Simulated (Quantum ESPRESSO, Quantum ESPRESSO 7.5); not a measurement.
# 1T-TiS2, 2 layers, AA stacking against a metal electrode, stepped through the charge of the slab

What law, if any, do the results for 1T-TiS2, 2 layers, AA stacking against a metal electrode follow against the charge of the slab?

Method: plane-wave DFT, PBE, GBRV ultrasoft pseudopotentials (geometry by pw.x at PBE-D3(BJ), GBRV ultrasoft), in Quantum ESPRESSO 7.5.

**1. The starting structure**

The cell holds 6 atoms: 4 S and 2 Ti. Cell: a = 3.410 Å, b = 3.410 Å, c = 25.428 Å, α = 90.0°, β = 90.0°, γ = 120.0°. It derives from TiS2. Vacuum lies along c.

Set-up: The slab is relaxed neutral under PBE-D3(BJ), then held. ESM with bc3: vacuum below and a metal electrode about 6 Å above the top atoms. Fermi-Dirac smearing of 0.004 Ry and a dense mesh. Charges are set per cell from the starting area.

Members 2, 3, 4.5, 6, 7 and 8 took the same steps and show in the table alone.

**2. Relaxing cell and ions of the reference**

What the set-up leaves free in this member is relaxed.

ref.relax.in

```
&control
  prefix = 'ref.relax'
  outdir = './out'
  pseudo_dir = './pseudo'
  nstep = 80
  forc_conv_thr = 0.0004
  calculation = 'vc-relax'
  etot_conv_thr = 1e-06
/
&system
  ibrav = 0
  nat = 6
  ntyp = 2
  ecutwfc = 50
  ecutrho = 250
  vdw_corr = 'grimme-d3'
  dftd3_version = 4
  occupations = 'smearing'
  smearing = 'fd'
  degauss = 0.004
/
&electrons
  conv_thr = 1e-09
  mixing_beta = 0.4
  electron_maxstep = 120
  mixing_mode = 'plain'
/
&ions
/
&cell
  cell_dofree = '2Dxy'
  press_conv_thr = 0.3
/
ATOMIC_SPECIES
  S   32.0600  s_pbe_v1.4.uspp.F.UPF
  Ti  47.8670  ti_pbe_v1.4.uspp.F.UPF
CELL_PARAMETERS angstrom
  3.41000000000000 0.00000000000000 0.00000000000000
  -1.70500000000000 2.95314662690494 0.00000000000000
  0.00000000000000 0.00000000000000 25.42776578450625
ATOMIC_POSITIONS crystal
  S   0.666666666700 0.333333333300 0.314616709458
  Ti  0.000000000000 0.000000000000 0.375846683783
  S   0.333333333300 0.666666666700 0.437076658108
  S   0.666666666700 0.333333333300 0.562923341892
  Ti  0.000000000000 0.000000000000 0.624153316217
  S   0.333333333300 0.666666666700 0.685383290542
K_POINTS automatic
  12 12 1 0 0 0
```

On the command line:

```sh
$ OMP_NUM_THREADS=1 mpirun -n 4 pw.x -nk 4 -in ref.relax.in > ref.relax.out
```

Output:

```text
Program PWSCF v.7.5 starts
[citation notice left out]

     Parallel version (MPI & OpenMP), running on       4 processor cores
     Number of MPI processes:                 4
     Threads/MPI process:                     1

     MPI processes distributed on     1 nodes
[...]
Current dimensions of program PWSCF are:
     Max number of different atomic species (ntypx) = 10
     Max number of k-points (npk) =  40000
     Max angular momentum in pseudopotentials (lmaxx) =  4
     Message from routine setup:
     using ibrav=0 with symmetry is DISCOURAGED, use correct ibrav instead

     K-points division:     npool     =       4
     Subspace diagonalization in iterative solution of the eigenvalue problem:
     a serial algorithm will be used

     G-vector sticks info
     --------------------
     sticks:   dense  smooth     PW     G-vecs:    dense   smooth      PW
     Sum         721     583    163               115273    82699   13349

     Using Slab Decomposition

     bravais-lattice index     =            0
     lattice parameter (alat)  =       6.4440  a.u.
     unit-cell volume          =    1728.0018 (a.u.)^3
     number of atoms/cell      =            6
     number of atomic types    =            2
     number of electrons       =        48.00
     number of Kohn-Sham states=           29
     kinetic-energy cutoff     =      50.0000  Ry
     charge density cutoff     =     250.0000  Ry
     scf convergence threshold =      1.0E-09
     mixing beta               =       0.4000
     number of iterations used =            8  plain     mixing
     energy convergence thresh.=      1.0E-06
     force convergence thresh. =      4.0E-04
     press convergence thresh. =      3.0E-01
     Exchange-correlation=  SLA  PW   PBX  PBC
                           (   1   4   3   4   0   0   0)
     nstep                     =           80

     celldm(1)=   6.443966  celldm(2)=   0.000000  celldm(3)=   0.000000
     celldm(4)=   0.000000  celldm(5)=   0.000000  celldm(6)=   0.000000

     crystal axes: (cart. coord. in units of alat)
               a(1) = (   1.000000   0.000000   0.000000 )
               a(2) = (  -0.500000   0.866025   0.000000 )
               a(3) = (   0.000000   0.000000   7.456823 )

     reciprocal axes: (cart. coord. in units 2 pi/alat)
               b(1) = (  1.000000  0.577350 -0.000000 )
               b(2) = (  0.000000  1.154701  0.000000 )
               b(3) = (  0.000000 -0.000000  0.134105 )

     PseudoPot. # 1 for S  read from file:
     ./pseudo/s_pbe_v1.4.uspp.F.UPF
     Pseudo is Ultrasoft + core correction, Zval =  6.0
     Generated by new atomic code, or converted to UPF format
     Using radial grid of  907 points,  6 beta functions with:
                l(1) =   0
                l(2) =   0
                l(3) =   1
                l(4) =   1
                l(5) =   2
                l(6) =   2
     Q(r) pseudized with  8 coefficients,  rinner =    1.300   1.300   1.300
                                                       1.300   1.300

     PseudoPot. # 2 for Ti read from file:
     ./pseudo/ti_pbe_v1.4.uspp.F.UPF
     Pseudo is Ultrasoft + core correction, Zval = 12.0
     Generated by new atomic code, or converted to UPF format
     Using radial grid of  851 points,  6 beta functions with:
                l(1) =   0
                l(2) =   0
                l(3) =   1
                l(4) =   1
                l(5) =   2
                l(6) =   2
     Q(r) pseudized with  6 coefficients,  rinner =    1.000   1.000   1.000
                                                       1.000   1.000

     atomic species   valence    mass     pseudopotential
     S                 6.00    32.06000     S ( 1.00)
     Ti               12.00    47.86700     Ti( 1.00)

     12 Sym. Ops., with inversion, found

   Cartesian axes

     site n.     atom                  positions (alat units)
         1        S      tau(   1) = (   0.5000000   0.2886751   2.3460411  )
         2        Ti     tau(   2) = (   0.0000000   0.0000000   2.8026221  )
         3        S      tau(   3) = (  -0.0000000   0.5773503   3.2592032  )
         4        S      tau(   4) = (   0.5000000   0.2886751   4.1976196  )
         5        Ti     tau(   5) = (   0.0000000   0.0000000   4.6542007  )
         6        S      tau(   6) = (  -0.0000000   0.5773503   5.1107818  )

     --------------------------------------------
     DFT-D3 Dispersion Correction (3-body terms):
     --------------------------------------------
       Reference C6 values for interpolation:

         atom   Coordination number   C6
         S          0.000           268.01
         S          0.995           261.99
         S          1.990           251.62
         Ti         0.000          2723.84
         Ti         1.830           604.00
         Ti         3.868           643.18

       Values used:

         atom   Coordination number  R0_AB[au]  C6      C8
         S          3.174            3.128    251.62  12327.26
         Ti         7.750            3.557    643.18  76289.64
         S          3.217            3.128    251.62  12327.25
         S          3.217            3.128    251.62  12327.25
         Ti         7.750            3.557    643.18  76289.64
         S          3.174            3.128    251.62  12327.26

         Molecular C6 ( Ry / a.u.^6 ) =     12928.38

     number of k points=    19  Fermi-Dirac smearing, width (Ry)=  0.0040
                       cart. coord. in units 2pi/alat
        k(    1) = (   0.0000000   0.0000000   0.0000000), wk =   0.0138889
        k(    2) = (   0.0000000   0.0962250   0.0000000), wk =   0.0833333
        k(    3) = (   0.0000000   0.1924501   0.0000000), wk =   0.0833333
        k(    4) = (   0.0000000   0.2886751   0.0000000), wk =   0.0833333
        k(    5) = (   0.0000000   0.3849002   0.0000000), wk =   0.0833333
        k(    6) = (   0.0000000   0.4811252   0.0000000), wk =   0.0833333
        k(    7) = (   0.0000000  -0.5773503   0.0000000), wk =   0.0416667
        k(    8) = (   0.0833333   0.1443376   0.0000000), wk =   0.0833333
        k(    9) = (   0.0833333   0.2405626   0.0000000), wk =   0.1666667
        k(   10) = (   0.0833333   0.3367877   0.0000000), wk =   0.1666667
[...]
k(   19) = (   0.3333333   0.5773503   0.0000000), wk =   0.0277778

     Dense  grid:   115273 G-vectors     FFT dimensions: (  36,  36, 243)

     Smooth grid:    82699 G-vectors     FFT dimensions: (  30,  30, 225)

     Estimated max dynamical RAM per process >     211.34 MB

[...]
Computing stress (Cartesian axis) and pressure

     negative rho (up, down):  2.925E-03 0.000E+00
          total   stress  (Ry/bohr**3)                   (kbar)     P=      -32.71
  -0.00016597   0.00000000   0.00000000          -24.41        0.00        0.00
   0.00000000  -0.00016597   0.00000000            0.00      -24.41        0.00
  -0.00000000  -0.00000000  -0.00033508           -0.00       -0.00      -49.29

     Energy error            =      1.6E-02 Ry
     Gradient error          =      4.6E-02 Ry/Bohr
     Cell gradient error     =      2.4E+01 kbar

     number of scf cycles    =   2
     number of bfgs steps    =   1

     enthalpy           old  =    -335.5665072495 Ry
     enthalpy           new  =    -335.5829161925 Ry

     CASE: enthalpy          _new < enthalpy          _old

     new trust radius        =       0.0666870045 bohr
     new conv_thr            =       0.0000000010 Ry

     new unit-cell volume =   1687.78564 a.u.^3 (   250.10403 Ang^3 )
     density =      1.48705 g/cm^3

CELL_PARAMETERS (angstrom)
   3.370085557   0.000000000   0.000000000
  -1.685042779   2.918579706   0.000000000
   0.000000000   0.000000000  25.427765785

ATOMIC_POSITIONS (crystal)
S                0.6666666667        0.3333333333        0.3172661901
Ti              -0.0000000000       -0.0000000000        0.3759626996
S                0.3333333333        0.6666666667        0.4345495843
S                0.6666666667        0.3333333333        0.5654504157
Ti               0.0000000000        0.0000000000        0.6240373004
S                0.3333333333        0.6666666667        0.6827338099

[...]
NEW-OLD atomic charge density approx. for the potential
     New effective cutoffs (rho, wfc):  255.76   51.18

     Check: negative core charge=   -0.000002

     negative rho (up, down):  2.874E-03 0.000E+00

     total cpu time spent up to now is      121.1 secs

     per-process dynamical memory:   125.2 Mb

     Self-consistent Calculation

     iteration #  1     ecut=    50.00 Ry     beta= 0.40
     Davidson diagonalization with overlap
     ethr =  1.00E-06,  avg # of iterations =  9.1

     negative rho (up, down):  2.849E-03 0.000E+00

     total cpu time spent up to now is      128.6 secs

     total energy              =    -335.59299312 Ry
     estimated scf accuracy    <       0.00421159 Ry

[...]
iteration # 13     ecut=    50.00 Ry     beta= 0.40
[...]
negative rho (up, down):  2.881E-03 0.000E+00

[...]
End of self-consistent calculation

[...]
the Fermi energy is     0.3805 ev

!    total energy              =    -335.59488143 Ry
     estimated scf accuracy    <          2.3E-11 Ry
     smearing contrib. (-TS)   =      -0.00073226 Ry
     internal energy E=F+TS    =    -335.59414918 Ry

     The total energy is F=E-TS. E is the sum of the following terms:
     one-electron contribution =   -2117.77242780 Ry
     hartree contribution      =    1062.01710560 Ry
     xc contribution           =     -69.71549807 Ry
     ewald contribution        =     790.01022301 Ry
     DFT-D3 Dispersion         =      -0.13355191 Ry

     convergence has been achieved in  13 iterations

     negative rho (up, down):  2.881E-03 0.000E+00

     Forces acting on atoms (cartesian axes, Ry/au):

     atom    1 type  1   force =    -0.00000000    0.00000000    0.02841340
     atom    2 type  2   force =    -0.00000000    0.00000000    0.00180291
     atom    3 type  1   force =     0.00000000    0.00000000   -0.02538472
     atom    4 type  1   force =     0.00000000    0.00000000    0.02538472
     atom    5 type  2   force =     0.00000000   -0.00000000   -0.00180291
     atom    6 type  1   force =     0.00000000    0.00000000   -0.02841340

     Total force =     0.053944     Total SCF correction =     0.000025

     Computing stress (Cartesian axis) and pressure

     negative rho (up, down):  2.881E-03 0.000E+00
          total   stress  (Ry/bohr**3)                   (kbar)     P=      -19.22
  -0.00008867   0.00000000   0.00000000          -13.04        0.00        0.00
   0.00000000  -0.00008867   0.00000000            0.00      -13.04        0.00
   0.00000000   0.00000000  -0.00021464            0.00        0.00      -31.57

     Energy error            =      1.2E-02 Ry
     Gradient error          =      2.8E-02 Ry/Bohr
     Cell gradient error     =      1.3E+01 kbar

     number of scf cycles    =   3
     number of bfgs steps    =   2

     enthalpy           old  =    -335.5829161925 Ry
     enthalpy           new  =    -335.5948814345 Ry

     CASE: enthalpy          _new < enthalpy          _old

     new trust radius        =       0.0981266672 bohr
     new conv_thr            =       0.0000000007 Ry

     new unit-cell volume =   1660.79107 a.u.^3 (   246.10385 Ang^3 )
     density =      1.51122 g/cm^3

CELL_PARAMETERS (angstrom)
   3.343026218   0.000000000   0.000000000
  -1.671513109   2.895145630   0.000000000
   0.000000000   0.000000000  25.427765785

ATOMIC_POSITIONS (crystal)
S                0.6666666667        0.3333333333        0.3193083041
Ti              -0.0000000000       -0.0000000000        0.3760819274
S                0.3333333333        0.6666666667        0.4326951004
S                0.6666666667        0.3333333333        0.5673048996
Ti               0.0000000000        0.0000000000        0.6239180726
S                0.3333333333        0.6666666667        0.6806916959

[...]
NEW-OLD atomic charge density approx. for the potential
     New effective cutoffs (rho, wfc):  259.89   52.02

     Check: negative core charge=   -0.000002

     negative rho (up, down):  2.828E-03 0.000E+00

     total cpu time spent up to now is      172.5 secs

     per-process dynamical memory:   125.2 Mb

[...]
!    total energy              =    -335.60052059 Ry
[...]
Total force =     0.005342     Total SCF correction =     0.000087
[...]
number of bfgs steps    =   3
[...]
new trust radius        =       0.0118942226 bohr
[...]
!    total energy              =    -335.60067347 Ry
[...]
Total force =     0.005185     Total SCF correction =     0.000010
[...]
number of bfgs steps    =   4
[...]
new trust radius        =       0.0081176081 bohr
[...]
!    total energy              =    -335.60075679 Ry
[...]
Total force =     0.005901     Total SCF correction =     0.000040
[...]
number of bfgs steps    =   5
[...]
new trust radius        =       0.0089293689 bohr
[...]
!    total energy              =    -335.60487572 Ry
[...]
Total force =     0.017207     Total SCF correction =     0.000035
[...]
number of bfgs steps    =  19
[...]
new trust radius        =       0.0712599716 bohr
[...]
!    total energy              =    -335.60557330 Ry
[...]
Total force =     0.009330     Total SCF correction =     0.000041
[...]
number of bfgs steps    =  20
[...]
new trust radius        =       0.0525308209 bohr
[...]
Self-consistent Calculation

     iteration #  1     ecut=    50.00 Ry     beta= 0.40
     Davidson diagonalization with overlap
     ethr =  1.00E-06,  avg # of iterations =  9.5

     negative rho (up, down):  2.876E-03 0.000E+00

     total cpu time spent up to now is     1216.2 secs

     total energy              =    -335.59861947 Ry
     estimated scf accuracy    <       0.01369798 Ry

[...]
iteration #  5     ecut=    50.00 Ry     beta= 0.40
[...]
[key lines of the parts left out:]
total energy              =    -335.60582667 Ry
the Fermi energy is     0.4045 ev
convergence has been achieved in  14 iterations
```

The job ended after 25 min (4 MPI ranks of Arm Neoverse V1, shared host; peak memory 1 GiB; 1.7 h of CPU time).

The steps of the relaxation (22 of 26):

```
step  energy less that of the first step (eV)  largest force (eV/Å)  volume (Å³)
   1                                   0.0000                1.5587       256.06
   2                                  -0.2233                1.1843       253.14
   3                                  -0.3860                0.7305       250.10
   5                                  -0.4649                0.0857       246.82
   6                                  -0.4660                0.0978       247.31
   7                                  -0.4673                0.0953       247.85
   8                                  -0.4692                0.0792       248.67
   9                                  -0.4707                0.0494       249.67
  11                                  -0.4721                0.0774       250.71
  12                                  -0.4731                0.0934       250.94
  13                                  -0.4748                0.1124       251.19
  14                                  -0.4775                0.1356       251.46
  15                                  -0.4818                0.1640       251.81
  16                                  -0.4884                0.1964       252.28
  18                                  -0.5095                0.2769       253.53
  19                                  -0.5175                0.2779       253.97
  20                                  -0.5220                0.2586       253.16
  21                                  -0.5315                0.1479       250.70
  22                                  -0.5350                0.0363       249.30
  24                                  -0.5353                0.0019       249.53
  25                                  -0.5353                0.0007       249.56
  26                                  -0.5352                0.0010       249.56
```

```
cell as run  before  after  change
      a (Å)   3.410  3.366  -1.3 %
      b (Å)   3.410  3.366  -1.3 %
```

The atoms that moved most (Å, along periodic axes as changes of fractional coordinates times the final cell, across vacuum about the mean position):

```
atom     dx     dy      dz  length
  S1  0.000  0.000   0.479   0.479
  S6  0.000  0.000  -0.479   0.479
 Ti5  0.000  0.000  -0.357   0.357
 Ti2  0.000  0.000   0.357   0.357
  S3  0.000  0.000   0.226   0.226
  S4  0.000  0.000  -0.226   0.226
```

 The last row is no step: it is a fresh SCF in the final cell with a new plane-wave basis, +0 meV from the row before.

Numbers from this step:

```
free energy             : -4566.1501 eV
energy at zero smearing : -4566.1464 eV
Fermi energy            : 0.4255 eV
```

(Part 1 of 3 ends here.)

[Logs are printed without paths, hosts, clocks, repeated set-up lines and the standing remarks that a program may print on its own settings, such as how far it seeks lower states.]

[Hosts, paths, dates, database ids (printed as entryN), source tags and the programs' standing remarks are cut or masked in the printed files.]

[Maps of the electrostatic potential energy from the unnamed code leave out the sawtooth potential of an applied field or a dipole correction, so their vacuum need not be flat; planar profiles and work functions include it.]
